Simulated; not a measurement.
# How the conductance of NbN/SiC/TiC changes with thickness, part 5 of 7

Wanted: T(E), the conductance and its decay constant for NbN/SiC/TiC. The lower electrode is NbN rock salt(111), the upper one TiC rock salt(111); the barrier is SiC zinc blende(111) (whole bilayers). In the first transport cell, after relaxation, the nearest pair of electrode and barrier is N–C at 3.62 Å, at a slant, too long for a bond, at the lower face and C–Si at 2.31 Å, at a slant, at the upper one. A gap without bonds adds to the barrier. All share a net of side 3.125 Å, which strains the lower electrode by +0.0 %, the upper one by +2.1 % and the barrier by +0.9 %, against typed lattice constants near PBE's. The first steps treat the bulk electrodes alone.

PBE DFT, plane waves, PAW files (the session's first sound run).

So far, transmission at the Fermi level (a spin, zone mean): step 5 (transmission over a wide range of energy) 0.145; step 6 (conductance on a fine mesh, atomic planes in the barrier 4, gap between the …) 0.0921; step 7 (conductance, 36 atoms) 0.176. Also channels of the lower lead: step 5 1.85; step 7 1.79.

**8. Conductance, atomic planes in the barrier 8, gap between the electrodes 12.65 Å**

Level of this step: PBE DFT, plane waves, PAW files; ballistic transmission by layer matching between semi-infinite leads.

System of this step: NbN/SiC/TiC. The cell holds 38 atoms: 8 N, 7 Nb, 12 C, 4 Si and 7 Ti. Cell: a = 3.125 Å, b = 3.125 Å, c = 61.236 Å, α = 90.0°, β = 90.0°, γ = 120.0°. Regions: left electrode, 15 atoms (8 N and 7 Nb); barrier, 8 atoms (4 C and 4 Si); right electrode, 15 atoms (8 C and 7 Ti). Vacuum lies along c.

Barrier layers are added or taken out in the middle, and the relaxed faces stay.

input.yaml reads:

```yaml
crystal:
  lattice:
    - [3.125, 0.0, 0.0]
    - [-1.5625, 2.7063293868, 0.0]
    - [0.0, 0.0, 61.2362323982]
  atoms:
    - { symbol: "N", position: [0.66666667, 0.33333333, 0.1143114089] }
    - { symbol: Nb, position: [0.0, 0.0, 0.1351571392] }
    - { symbol: "N", position: [0.33333333, 0.66666667, 0.1560028695] }
    - { symbol: Nb, position: [0.66666667, 0.33333333, 0.1768485997] }
    - { symbol: "N", position: [0.0, 0.0, 0.19769433] }
    - { symbol: Nb, position: [0.33333333, 0.66666667, 0.2185400603] }
    - { symbol: "N", position: [0.66666667, 0.33333333, 0.2393857906] }
    - { symbol: Nb, position: [0.0, 0.0, 0.2602315209] }
    - { symbol: "N", position: [0.33333333, 0.66666667, 0.2810772512] }
    - { symbol: Nb, position: [0.66666667, 0.33333333, 0.3019229815] }
    - { symbol: "N", position: [0.0, 0.0, 0.3227687118] }
    - { symbol: Nb, position: [0.33333333, 0.66666667, 0.343614442] }
    - { symbol: "N", position: [0.66666667, 0.33333333, 0.3644601723] }
    - { symbol: Nb, position: [0.0, 0.0, 0.3853059026] }
    - { symbol: "N", position: [0.33333333, 0.66666667, 0.4004253249] }
    - { symbol: C, position: [0.66666667, 0.33333333, 0.4516196763] }
    - { symbol: Si, position: [0.0, 0.0, 0.4573743863] }
    - { symbol: C, position: [0.0, 0.0, 0.4900309753] }
    - { symbol: Si, position: [0.33333333, 0.66666667, 0.4997246886] }
    - { symbol: C, position: [0.33333333, 0.66666667, 0.5306855282] }
    - { symbol: Si, position: [0.66666667, 0.33333333, 0.5403792415] }
    - { symbol: C, position: [0.66666667, 0.33333333, 0.5713400812] }
    - { symbol: Si, position: [0.0, 0.0, 0.5834405856] }
    - { symbol: C, position: [0.33333333, 0.66666667, 0.6070479069] }
    - { symbol: Ti, position: [0.66666667, 0.33333333, 0.6232166269] }
    - { symbol: C, position: [0.0, 0.0, 0.643406778] }
    - { symbol: Ti, position: [0.33333333, 0.66666667, 0.6635969291] }
    - { symbol: C, position: [0.66666667, 0.33333333, 0.6837870802] }
    - { symbol: Ti, position: [0.0, 0.0, 0.7039772313] }
    - { symbol: C, position: [0.33333333, 0.66666667, 0.7241673824] }
    - { symbol: Ti, position: [0.66666667, 0.33333333, 0.7443575335] }
    - { symbol: C, position: [0.0, 0.0, 0.7645476846] }
    - { symbol: Ti, position: [0.33333333, 0.66666667, 0.7847378357] }
    - { symbol: C, position: [0.66666667, 0.33333333, 0.8049279868] }
    - { symbol: Ti, position: [0.0, 0.0, 0.8251181378] }
    - { symbol: C, position: [0.33333333, 0.66666667, 0.8453082889] }
    - { symbol: Ti, position: [0.66666667, 0.33333333, 0.86549844] }
    - { symbol: C, position: [0.0, 0.0, 0.8856885911] }
kpoints:
  mp_grid: { grid: [12, 12, 1] }
scf:
  occupations: { method: fermi_dirac, width: 0.1 }
  max_iter: 150
hamiltonian:
  xc: pbe
output:
  transmission:
    kmesh: [30, 30]
    e_range: [-0.26, 0.27]
    de: 0.0375
    leads: [[6, 8], [30, 32]]
```

Command:

```
> dft run input.yaml --threads 4 --pin off --max-ram 12288MiB --backend cpu --events-out ev --progress --plain --runs-dir out
```

Numbers of over 12 decimals in the logs are rounded to 6 here.

What it wrote:

```text
[...]
Crystal: 38 atoms, lattice volume = 517.892 Å³
Basis set: ecut = 420 eV, 10021 PW (Γ)
Bands: 178, of which v1, the nominal top of the filled ones, is band 140 counted from 1 (139 counted from 0)
Symmetry: 6 space group operations
[...]
k-points: 19 of 144 (time reversal used)
[...]
channels       : 1.788889e0 a spin
[...]
slowest decay  : 0.0061 /Å at (0.2667, 0.1667)
[...]
filled         : 5.3 meV over the level at which it is neutral
    channels       : 4.100000e-1 a spin
[...]
slowest decay  : 0.0074 /Å at (0.1333, 0.0000)
  junction   : crystal 0 to crystal 1, 15.81 to 45.49 Å
    transmission   : 1.325887e-1 a spin
[...]
resistance     : 7.8721e-3 Ω µm² beyond half of each lead's own
[key lines of the parts left out:]
SCF converged after 13 iterations
Free energy (F): -58006.237299 eV
Fermi energy:    9.985554 eV
```

Elapsed: 4 min, on 4 threads of Arm Neoverse V1, shared host; peak memory 2.8 GiB; 15 min of CPU time.

G = 1.1e14 S/m² (1/G = 0.00952 Ω µm²), 0.75 times the step before of this kind, a change inside the error estimates. The largest error estimate is 136 %, from the leads' potential steps. In the worse lead the potential repeats within 52 meV, which the program flags as too much for a lead, so G carries that doubt.

**9. Conductance, atomic planes in the barrier 12, gap between the electrodes 17.63 Å**

System of this step: NbN/SiC/TiC. The cell holds 42 atoms: 8 N, 7 Nb, 14 C, 6 Si and 7 Ti. Its edges and angles: a = 3.125 Å, b = 3.125 Å, c = 66.215 Å, α = 90.0°, β = 90.0°, γ = 120.0°. Regions: left electrode, 15 atoms (8 N and 7 Nb); barrier, 12 atoms (6 C and 6 Si); right electrode, 15 atoms (8 C and 7 Ti). Vacuum lies along c.

Barrier layers are added or taken out in the middle, and the relaxed faces stay.

input.yaml reads:

```yaml
crystal:
  lattice:
    - [3.125, 0.0, 0.0]
    - [-1.5625, 2.7063293868, 0.0]
    - [0.0, 0.0, 66.2152956985]
  atoms:
    - { symbol: "N", position: [0.66666667, 0.33333333, 0.1057157553] }
    - { symbol: Nb, position: [0.0, 0.0, 0.1249939896] }
    - { symbol: "N", position: [0.33333333, 0.66666667, 0.1442722239] }
    - { symbol: Nb, position: [0.66666667, 0.33333333, 0.1635504582] }
    - { symbol: "N", position: [0.0, 0.0, 0.1828286925] }
    - { symbol: Nb, position: [0.33333333, 0.66666667, 0.2021069268] }
    - { symbol: "N", position: [0.66666667, 0.33333333, 0.2213851611] }
    - { symbol: Nb, position: [0.0, 0.0, 0.2406633954] }
    - { symbol: "N", position: [0.33333333, 0.66666667, 0.2599416297] }
    - { symbol: Nb, position: [0.66666667, 0.33333333, 0.279219864] }
    - { symbol: "N", position: [0.0, 0.0, 0.2984980983] }
    - { symbol: Nb, position: [0.33333333, 0.66666667, 0.3177763326] }
    - { symbol: "N", position: [0.66666667, 0.33333333, 0.3370545669] }
    - { symbol: Nb, position: [0.0, 0.0, 0.3563328012] }
    - { symbol: "N", position: [0.33333333, 0.66666667, 0.3703153175] }
    - { symbol: C, position: [0.66666667, 0.33333333, 0.4176601065] }
    - { symbol: Si, position: [0.0, 0.0, 0.4229820907] }
    - { symbol: C, position: [0.0, 0.0, 0.4531830655] }
    - { symbol: Si, position: [0.33333333, 0.66666667, 0.4621478594] }
    - { symbol: C, position: [0.33333333, 0.66666667, 0.4907805968] }
    - { symbol: Si, position: [0.66666667, 0.33333333, 0.4997453907] }
    - { symbol: C, position: [0.66666667, 0.33333333, 0.528378128] }
    - { symbol: Si, position: [0.0, 0.0, 0.5373429219] }
    - { symbol: C, position: [0.0, 0.0, 0.5659756593] }
    - { symbol: Si, position: [0.33333333, 0.66666667, 0.5749404532] }
    - { symbol: C, position: [0.33333333, 0.66666667, 0.6035731906] }
    - { symbol: Si, position: [0.66666667, 0.33333333, 0.6147637969] }
    - { symbol: C, position: [0.0, 0.0, 0.6365959641] }
    - { symbol: Ti, position: [0.33333333, 0.66666667, 0.6515488762] }
    - { symbol: C, position: [0.66666667, 0.33333333, 0.6702208276] }
    - { symbol: Ti, position: [0.0, 0.0, 0.6888927791] }
    - { symbol: C, position: [0.33333333, 0.66666667, 0.7075647305] }
    - { symbol: Ti, position: [0.66666667, 0.33333333, 0.7262366819] }
    - { symbol: C, position: [0.0, 0.0, 0.7449086333] }
    - { symbol: Ti, position: [0.33333333, 0.66666667, 0.7635805847] }
    - { symbol: C, position: [0.66666667, 0.33333333, 0.7822525362] }
    - { symbol: Ti, position: [0.0, 0.0, 0.8009244876] }
    - { symbol: C, position: [0.33333333, 0.66666667, 0.819596439] }
    - { symbol: Ti, position: [0.66666667, 0.33333333, 0.8382683904] }
    - { symbol: C, position: [0.0, 0.0, 0.8569403418] }
    - { symbol: Ti, position: [0.33333333, 0.66666667, 0.8756122932] }
    - { symbol: C, position: [0.66666667, 0.33333333, 0.8942842447] }
kpoints:
  mp_grid: { grid: [12, 12, 1] }
scf:
  occupations: { method: fermi_dirac, width: 0.1 }
  max_iter: 150
hamiltonian:
  xc: pbe
output:
  transmission:
    kmesh: [30, 30]
    e_range: [-0.26, 0.27]
    de: 0.0375
    leads: [[6, 8], [34, 36]]
```

What it wrote:

```text
[...]
Crystal: 42 atoms, lattice volume = 560.001 Å³
Basis set: ecut = 420 eV, 10853 PW (Γ)
Bands: 190, of which v1, the nominal top of the filled ones, is band 148 counted from 1 (147 counted from 0)
Symmetry: 6 space group operations
[...]
k-points: 19 of 144 (time reversal used)
[...]
channels       : 1.788889e0 a spin
[...]
slowest decay  : 0.0061 /Å at (0.2667, 0.1667)
[...]
filled         : 9.7 meV over the level at which it is neutral
    channels       : 4.233333e-1 a spin
[...]
slowest decay  : 0.0136 /Å at (0.1333, 0.0000)
  junction   : crystal 0 to crystal 1, 15.81 to 50.65 Å
    transmission   : 3.293946e-2 a spin
[...]
resistance     : 2.8998e-2 Ω µm² beyond half of each lead's own
[key lines of the parts left out:]
SCF converged after 14 iterations
Free energy (F): -59780.495059 eV
Fermi energy:    9.969235 eV
```

Elapsed: 4.7 min, on 4 threads; peak memory 3.2 GiB.

One spin. Transmission, zone mean against energy, zero at the Fermi level:

```
energy (eV)  transmission, zone mean
     -0.260                  0.00675
     -0.223                  0.00598
     -0.185                  0.00699
     -0.147                  0.00866
     -0.110                   0.0148
     -0.072                   0.0290
     -0.035                   0.0337
      0.003                   0.0329
      0.040                   0.0413
      0.077                   0.0471
      0.115                   0.0368
      0.152                   0.0143
      0.190                  0.00497
      0.228                  0.00389
      0.265                  0.00167
```

G = 3.3e13 S/m² (1/G = 0.0306 Ω µm²), 0.31 times the step before of this kind. The largest error estimate is 196 %, from the leads' potential steps. In the worse lead the potential repeats within 52 meV, which the program flags as too much for a lead, so G carries that doubt.

**10. Conductance, atomic planes in the barrier 14, gap between the electrodes 20.12 Å**

System of this step: NbN/SiC/TiC. The cell holds 44 atoms: 8 N, 7 Nb, 15 C, 7 Si and 7 Ti. Its edges and angles: a = 3.125 Å, b = 3.125 Å, c = 68.705 Å, α = 90.0°, β = 90.0°, γ = 120.0°. Regions: left electrode, 15 atoms (8 N and 7 Nb); barrier, 14 atoms (7 C and 7 Si); right electrode, 15 atoms (8 C and 7 Ti). Vacuum lies along c.

Barrier layers are added or taken out in the middle, and the relaxed faces stay.

input.yaml reads:

```yaml
crystal:
  lattice:
    - [3.125, 0.0, 0.0]
    - [-1.5625, 2.7063293868, 0.0]
    - [0.0, 0.0, 68.7048273487]
  atoms:
    - { symbol: "N", position: [0.66666667, 0.33333333, 0.1018851261] }
    - { symbol: Nb, position: [0.0, 0.0, 0.1204648102] }
    - { symbol: "N", position: [0.33333333, 0.66666667, 0.1390444942] }
    - { symbol: Nb, position: [0.66666667, 0.33333333, 0.1576241783] }
    - { symbol: "N", position: [0.0, 0.0, 0.1762038623] }
    - { symbol: Nb, position: [0.33333333, 0.66666667, 0.1947835463] }
    - { symbol: "N", position: [0.66666667, 0.33333333, 0.2133632304] }
    - { symbol: Nb, position: [0.0, 0.0, 0.2319429144] }
    - { symbol: "N", position: [0.33333333, 0.66666667, 0.2505225985] }
    - { symbol: Nb, position: [0.66666667, 0.33333333, 0.2691022825] }
    - { symbol: "N", position: [0.0, 0.0, 0.2876819666] }
    - { symbol: Nb, position: [0.33333333, 0.66666667, 0.3062616506] }
    - { symbol: "N", position: [0.66666667, 0.33333333, 0.3248413347] }
    - { symbol: Nb, position: [0.0, 0.0, 0.3434210187] }
    - { symbol: "N", position: [0.33333333, 0.66666667, 0.3568968761] }
    - { symbol: C, position: [0.66666667, 0.33333333, 0.4025261182] }
    - { symbol: Si, position: [0.0, 0.0, 0.4076552594] }
    - { symbol: C, position: [0.0, 0.0, 0.4367618964] }
    - { symbol: Si, position: [0.33333333, 0.66666667, 0.4454018494] }
    - { symbol: C, position: [0.33333333, 0.66666667, 0.4729970745] }
    - { symbol: Si, position: [0.66666667, 0.33333333, 0.4816370275] }
    - { symbol: C, position: [0.66666667, 0.33333333, 0.5092322525] }
    - { symbol: Si, position: [0.0, 0.0, 0.5178722055] }
    - { symbol: C, position: [0.0, 0.0, 0.5454674305] }
    - { symbol: Si, position: [0.33333333, 0.66666667, 0.5541073835] }
    - { symbol: C, position: [0.33333333, 0.66666667, 0.5817026085] }
    - { symbol: Si, position: [0.66666667, 0.33333333, 0.5903425615] }
    - { symbol: C, position: [0.66666667, 0.33333333, 0.6179377866] }
    - { symbol: Si, position: [0.0, 0.0, 0.6287228993] }
    - { symbol: C, position: [0.33333333, 0.66666667, 0.6497639741] }
    - { symbol: Ti, position: [0.66666667, 0.33333333, 0.6641750647] }
    - { symbol: C, position: [0.0, 0.0, 0.6821704347] }
    - { symbol: Ti, position: [0.33333333, 0.66666667, 0.7001658046] }
    - { symbol: C, position: [0.66666667, 0.33333333, 0.7181611745] }
    - { symbol: Ti, position: [0.0, 0.0, 0.7361565445] }
    - { symbol: C, position: [0.33333333, 0.66666667, 0.7541519144] }
    - { symbol: Ti, position: [0.66666667, 0.33333333, 0.7721472843] }
    - { symbol: C, position: [0.0, 0.0, 0.7901426543] }
    - { symbol: Ti, position: [0.33333333, 0.66666667, 0.8081380242] }
    - { symbol: C, position: [0.66666667, 0.33333333, 0.8261333941] }
    - { symbol: Ti, position: [0.0, 0.0, 0.8441287641] }
    - { symbol: C, position: [0.33333333, 0.66666667, 0.862124134] }
    - { symbol: Ti, position: [0.66666667, 0.33333333, 0.8801195039] }
    - { symbol: C, position: [0.0, 0.0, 0.8981148739] }
kpoints:
  mp_grid: { grid: [12, 12, 1] }
scf:
  occupations: { method: fermi_dirac, width: 0.1 }
  max_iter: 150
hamiltonian:
  xc: pbe
output:
  transmission:
    kmesh: [30, 30]
    e_range: [-0.26, 0.27]
    de: 0.0375
    leads: [[6, 8], [36, 38]]
```

What it wrote:

```text
[...]
Crystal: 44 atoms, lattice volume = 581.056 Å³
Basis set: ecut = 420 eV, 11269 PW (Γ)
Bands: 196, of which v1, the nominal top of the filled ones, is band 152 counted from 1 (151 counted from 0)
Symmetry: 6 space group operations
[...]
k-points: 19 of 144 (time reversal used)
[...]
channels       : 1.795556e0 a spin
[...]
slowest decay  : 0.0063 /Å at (0.2667, 0.1667)
[...]
filled         : 9.6 meV over the level at which it is neutral
    channels       : 4.233333e-1 a spin
[...]
slowest decay  : 0.0135 /Å at (0.1333, 0.0000)
  junction   : crystal 0 to crystal 1, 16.06 to 53.14 Å
    transmission   : 2.227957e-2 a spin
[...]
resistance     : 5.1131e-2 Ω µm² beyond half of each lead's own
[key lines of the parts left out:]
SCF converged after 14 iterations
Free energy (F): -60667.635887 eV
Fermi energy:    9.964336 eV
```

Elapsed: 4.9 min, on 4 threads; peak memory 3.4 GiB.

One spin. The transmission, zone mean by energy, zero at the Fermi level:

```
energy (eV)  transmission, zone mean
     -0.260                  0.00430
     -0.223                  0.00469
     -0.185                  0.00411
     -0.147                  0.00460
     -0.110                  0.00686
     -0.072                   0.0151
     -0.035                   0.0145
      0.003                   0.0223
      0.040                   0.0283
      0.077                   0.0302
      0.115                   0.0132
      0.152                  0.00459
      0.190                  0.00160
      0.228                  0.00127
      0.265                   5.2e-4
```

G = 1.9e13 S/m² (1/G = 0.0528 Ω µm²), 0.58 times the step before of this kind, a change inside the error estimates. The largest error estimate is 107 %, from the leads' potential steps. In the worse lead the potential repeats within 38 meV, which the program flags as too much for a lead, so G carries that doubt.

**11. Conductance, atomic planes in the barrier 16, gap between the electrodes 22.61 Å**

System of this step: NbN/SiC/TiC. The cell holds 46 atoms: 8 N, 7 Nb, 16 C, 8 Si and 7 Ti. Its edges and angles: a = 3.125 Å, b = 3.125 Å, c = 71.194 Å, α = 90.0°, β = 90.0°, γ = 120.0°. Regions: left electrode, 15 atoms (8 N and 7 Nb); barrier, 16 atoms (8 C and 8 Si); right electrode, 15 atoms (8 C and 7 Ti). Vacuum lies along c.

Barrier layers are added or taken out in the middle, and the relaxed faces stay.

input.yaml reads:

```yaml
crystal:
  lattice:
    - [3.125, 0.0, 0.0]
    - [-1.5625, 2.7063293868, 0.0]
    - [0.0, 0.0, 71.1943589989]
  atoms:
    - { symbol: "N", position: [0.66666667, 0.33333333, 0.0983223966] }
    - { symbol: Nb, position: [0.0, 0.0, 0.1162523843] }
    - { symbol: "N", position: [0.33333333, 0.66666667, 0.1341823721] }
    - { symbol: Nb, position: [0.66666667, 0.33333333, 0.1521123598] }
    - { symbol: "N", position: [0.0, 0.0, 0.1700423476] }
    - { symbol: Nb, position: [0.33333333, 0.66666667, 0.1879723353] }
    - { symbol: "N", position: [0.66666667, 0.33333333, 0.2059023231] }
    - { symbol: Nb, position: [0.0, 0.0, 0.2238323108] }
    - { symbol: "N", position: [0.33333333, 0.66666667, 0.2417622986] }
    - { symbol: Nb, position: [0.66666667, 0.33333333, 0.2596922863] }
    - { symbol: "N", position: [0.0, 0.0, 0.277622274] }
    - { symbol: Nb, position: [0.33333333, 0.66666667, 0.2955522618] }
    - { symbol: "N", position: [0.66666667, 0.33333333, 0.3134822495] }
    - { symbol: Nb, position: [0.0, 0.0, 0.3314122373] }
    - { symbol: "N", position: [0.33333333, 0.66666667, 0.3444168695] }
    - { symbol: C, position: [0.66666667, 0.33333333, 0.3884505436] }
    - { symbol: Si, position: [0.0, 0.0, 0.3934003284] }
    - { symbol: C, position: [0.0, 0.0, 0.4214891616] }
    - { symbol: Si, position: [0.33333333, 0.66666667, 0.4298269919] }
    - { symbol: C, position: [0.33333333, 0.66666667, 0.4564572642] }
    - { symbol: Si, position: [0.66666667, 0.33333333, 0.4647950945] }
    - { symbol: C, position: [0.66666667, 0.33333333, 0.4914253668] }
    - { symbol: Si, position: [0.0, 0.0, 0.4997631971] }
    - { symbol: C, position: [0.0, 0.0, 0.5263934694] }
    - { symbol: Si, position: [0.33333333, 0.66666667, 0.5347312997] }
    - { symbol: C, position: [0.33333333, 0.66666667, 0.561361572] }
    - { symbol: Si, position: [0.66666667, 0.33333333, 0.5696994023] }
    - { symbol: C, position: [0.66666667, 0.33333333, 0.5963296746] }
    - { symbol: Si, position: [0.0, 0.0, 0.6046675049] }
    - { symbol: C, position: [0.0, 0.0, 0.6312977772] }
    - { symbol: Si, position: [0.33333333, 0.66666667, 0.641705755] }
    - { symbol: C, position: [0.66666667, 0.33333333, 0.6620110634] }
    - { symbol: Ti, position: [0.0, 0.0, 0.6759182255] }
    - { symbol: C, position: [0.33333333, 0.66666667, 0.6932843315] }
    - { symbol: Ti, position: [0.66666667, 0.33333333, 0.7106504375] }
    - { symbol: C, position: [0.0, 0.0, 0.7280165435] }
    - { symbol: Ti, position: [0.33333333, 0.66666667, 0.7453826495] }
    - { symbol: C, position: [0.66666667, 0.33333333, 0.7627487555] }
    - { symbol: Ti, position: [0.0, 0.0, 0.7801148615] }
    - { symbol: C, position: [0.33333333, 0.66666667, 0.7974809675] }
    - { symbol: Ti, position: [0.66666667, 0.33333333, 0.8148470735] }
    - { symbol: C, position: [0.0, 0.0, 0.8322131794] }
    - { symbol: Ti, position: [0.33333333, 0.66666667, 0.8495792854] }
    - { symbol: C, position: [0.66666667, 0.33333333, 0.8669453914] }
    - { symbol: Ti, position: [0.0, 0.0, 0.8843114974] }
    - { symbol: C, position: [0.33333333, 0.66666667, 0.9016776034] }
kpoints:
  mp_grid: { grid: [12, 12, 1] }
scf:
  occupations: { method: fermi_dirac, width: 0.1 }
  max_iter: 150
hamiltonian:
  xc: pbe
output:
  transmission:
    kmesh: [30, 30]
    e_range: [-0.26, 0.27]
    de: 0.0375
    leads: [[6, 8], [38, 40]]
```

What it wrote:

```text
[...]
Crystal: 46 atoms, lattice volume = 602.111 Å³
Basis set: ecut = 420 eV, 11673 PW (Γ)
Bands: 202, of which v1, the nominal top of the filled ones, is band 156 counted from 1 (155 counted from 0)
Symmetry: 6 space group operations
[...]
k-points: 19 of 144 (time reversal used)
[...]
channels       : 1.795556e0 a spin
[...]
slowest decay  : 0.0063 /Å at (0.2667, 0.1667)
[...]
filled         : 4.2 meV over the level at which it is neutral
    channels       : 4.100000e-1 a spin
[...]
slowest decay  : 0.0053 /Å at (0.1333, 0.0000)
  junction   : crystal 0 to crystal 1, 16.06 to 55.45 Å
    transmission   : 1.703741e-2 a spin
[...]
resistance     : 8.8633e-2 Ω µm² beyond half of each lead's own
[key lines of the parts left out:]
SCF converged after 14 iterations
Free energy (F): -61554.778617 eV
Fermi energy:    9.960663 eV
```

Run time: 5.4 min. Hardware: 4 threads; peak memory 3.6 GiB.

G = 1.1e13 S/m² (1/G = 0.0903 Ω µm²), 0.58 times the step before of this kind, a change inside the error estimates. The largest error estimate is 106 %, from the leads' potential steps. In the worse lead the potential repeats within 38 meV, which the program flags as too much for a lead, so G carries that doubt.

(Part 5 of 7 ends here.)

[Logs are printed without paths, hosts, clocks, repeated set-up lines and the standing remarks that a program may print on its own settings, such as how far it seeks lower states.]

[Hosts, paths, dates, database ids (printed as entryN), source tags and the programs' standing remarks are cut or masked in the printed files.]
